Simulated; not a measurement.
# A vacancy of S at several sites of Janus WSSe antidot lattice, bare edges, S on Se sites (204 atoms): runs compared

At which site of Janus WSSe antidot lattice, bare edges, S on Se sites (204 atoms) does a vacancy of S cost least, and what about the site decides it?

Computed with an electronic-structure code: Kohn-Sham DFT, PBE, PAW (set soft_2, large core), plane waves.

## Step 1: The cell as built

The cell holds 204 atoms: 68 W, 90 S and 46 Se. Its edges and angles: a = 25.760 Å, b = 27.886 Å, c = 13.230 Å, α = 90.0°, β = 90.0°, γ = 90.0°. It derives from WSeS (Janus WSSe). Janus WSSe (a = 3.22 Å), rectangular cell with x along the zigzag direction; 8 x 5 cells with a hole of radius 6 Å, 10 Å of vacuum, 22 of 68 Se replaced by S at random; not relaxed, displaced by a Gaussian of 0.02 Å. Vacuum lies along c.

What the set-up can't give: Only the Γ point is sampled, in a cell whose shortest periodic width is 26 Å. The levels lack spin–orbit coupling, which is large for the heavy elements here.

## Step 2: The reference run

The reference is a single point at the end of the relaxation.

Every defect cell starts from the geometry of this run and is relaxed in the fixed cell.

Its input, with most atom lines left out:

```yaml
crystal:
  lattice:
    - [25.76, 0.0, 0.0]
    - [0.0, 27.88602, 0.0]
    - [0.0, 0.0, 13.23]
  atoms:
    - { symbol: W, position: [0.00039, 0.06759, 0.49688] }
    - { symbol: S, position: [0.06204, 0.03398, 0.61539] }
    - { symbol: Se, position: [0.06473, 0.03459, 0.36894] }
    - { symbol: W, position: [0.06436, 0.16752, 0.50265] }
    - { symbol: S, position: [0.99983, 0.13368, 0.61534] }
    - { symbol: Se, position: [0.00149, 0.13597, 0.36948] }
    - { symbol: W, position: [0.99973, 0.2672, 0.50437] }
    [... atom lines 8 to 204 left out ...]
magnetization:
  spin_polarized: true
kpoints:
  mp_grid: { grid: [1, 1, 1] }
hamiltonian:
  xc: pbe
  pseudopotentials: { kind: paw, core: large }
scf:
  occupations: { method: fermi_dirac, width: 0.05 }
  lower_state_search: "off"
output:
  forces: true
  populations: intrinsic
  dos:
    method: { smearing: { sigma: 0.08 } }
    de: 0.1
    projected: { site_lists: { S: [S], Se: [Se], W: [W] } }
  eigenvalues: true
  write_density: true
  write_potential: true
  volumetric_format: npy
```

* free energy per atom: -4441.5436 eV/atom
* r.m.s. force component: 0.00492 eV/Å
* total moment: 3.344 μB

15 levels are partly filled, by over 2 % (at Γ alone): at this level the cell shows no clear gap. Levels of broken or missing bonds inside a gap of the host would look the same.

## Step 3: The runs

Each row is one run, on 1 × NVIDIA GB200 with 32 threads of Arm Neoverse V2, shared host. The free energy is the program's total, comparable only between runs with the same functional, potentials and atoms.

| run | atoms | outcome | ionic steps, all passes | free energy (eV) | time | host memory (GiB) |
| --- | --- | --- | --- | --- | --- | --- |
| Single point at the start | 204 | converged | - | -906065.443 | 14 s | 2.8 |
| Relaxation | 204 | converged | 8 | -906074.893 | 56 s | 3.1 |
| Single point at the relaxed geometry | 204 | converged | - | -906074.893 | 21 s | 3.4 |
| Vacancy of S, site S131 | 203 | converged | 15 | -905171.877 | 2.2 min | 3.1 |
| Vacancy of S, site S32 | 203 | converged | 5 | -905169.875 | 50 s | 3.2 |
| Vacancy of S, site S116 | 203 | converged | 8 | -905170.475 | 99 s | 3.1 |
| Vacancy of S, site S161 | 203 | converged | 10 | -905170.620 | 1.7 min | 3.2 |

In some runs the program notes that potentials were chosen by core size, starting moments were not kept and the exchange-correlation potential is rough where the density is thin.

The surroundings of site S131, the cheapest one, after relaxation: 13 atoms, nearest first, with positions taken from that point. Atoms keep their numbers of the cell before the removal, where the removed atom was number 131.

| atom | x | y | z | distance (Å) | bonds | moment (μB) |
| --- | --- | --- | --- | --- | --- | --- |
| S130 | -0.49 | 0.28 | 1.44 | 1.55 | 2 | 0.00 |
| W127 | 0.08 | -1.97 | 1.45 | 2.45 | 5 | -0.01 |
| W151 | 1.75 | 0.87 | 1.54 | 2.49 | 5 | 0.04 |
| Se156 | 1.53 | 2.74 | -0.13 | 3.14 | 2 | 0.01 |
| S129 | -1.49 | -2.79 | -0.14 | 3.17 | 3 | 0.00 |
| Se150 | 1.64 | -2.79 | -0.37 | 3.26 | 3 | 0.00 |
| Se153 | 3.27 | -0.02 | -0.31 | 3.28 | 3 | 0.00 |
| W148 | 3.36 | -1.97 | 1.31 | 4.11 | 6 | 0.00 |
| W109 | -3.11 | -2.25 | 1.53 | 4.13 | 4 | 0.22 |
| S155 | 1.78 | 2.59 | 3.04 | 4.37 | 2 | 0.00 |
| S149 | 1.77 | -2.95 | 2.85 | 4.47 | 3 | 0.00 |
| S128 | -1.39 | -2.99 | 3.04 | 4.48 | 3 | 0.00 |
| S152 | 3.43 | -0.17 | 2.91 | 4.50 | 3 | 0.00 |

The column of bonds counts only the pairs S-W within 3.12 Å, W-Se within 3.30 Å; other neighbours, such as metal atoms beside each other in a compound, aren't counted, and periodic images can show an atom twice.

## Step 4: The sites compared

All these cells hold the same atoms, so their energies can be compared with no chemical potential.

| site | neighbours | mean distance (Å) | atoms within 6 Å | energy over the best site (eV) | before relaxation (eV) | gain on relaxing (eV) | moment (μB) |
| --- | --- | --- | --- | --- | --- | --- | --- |
| S131 | W2 | 2.39 | 21 | 0.00 | 0.00 | 0.98 | 4.3 |
| S161 | W3 | 2.40 | 23 | 1.26 | 0.74 | 0.47 | 4.9 |
| S116 | W3 | 2.43 | 28 | 1.40 | 0.83 | 0.41 | 4.8 |
| S32 | W3 | 2.42 | 31 | 2.00 | 1.27 | 0.25 | 3.5 |

Neighbours are those of the relaxed host within 3.12 Å (S-W); other pairs aren't counted.

## Step 5: What came out

The cheapest site is S131 (2 neighbours, W2); the dearest, S32 (3 neighbours, W3), costs 2.0 eV more. By coordination the energies over the best site are 0.00 eV with 2 neighbours and 1.26 to 2.00 eV with 3 neighbours. Sites with the same first shell differ by up to 0.75 eV, from their geometry, farther neighbours or both. At S131 (largest move 1.8 Å) other atoms changed place, so the end state is more than the plain defect. Relaxation gains 0.25 to 0.98 eV and leaves the best site the same.

Caveats: Defects are neutral and interact with their images. In the spin-polarised runs the search for a state of lower energy was switched off. Only 4 of the 90 S sites were tried; unless symmetry makes the others alike to these, a cheaper one may exist. Sites that ended on different moments differ in electronic state too. The run was spin polarised, started with 18 parallel moments, ending at 3.3 μB in the cell; that starting order needn't be the real material's, and it bears on forces, charges and levels. The slab bears a dipole and has periodic images along its normal, so a spurious field crosses the vacuum.

The DFT runs together took 7.9 min of wall time.

[Logs are printed without paths, hosts, clocks, repeated set-up lines and the standing remarks that a program may print on its own settings, such as how far it seeks lower states.]

[Hosts, paths, dates, database ids (printed as entryN), source tags and the programs' standing remarks are cut or masked in the printed files.]
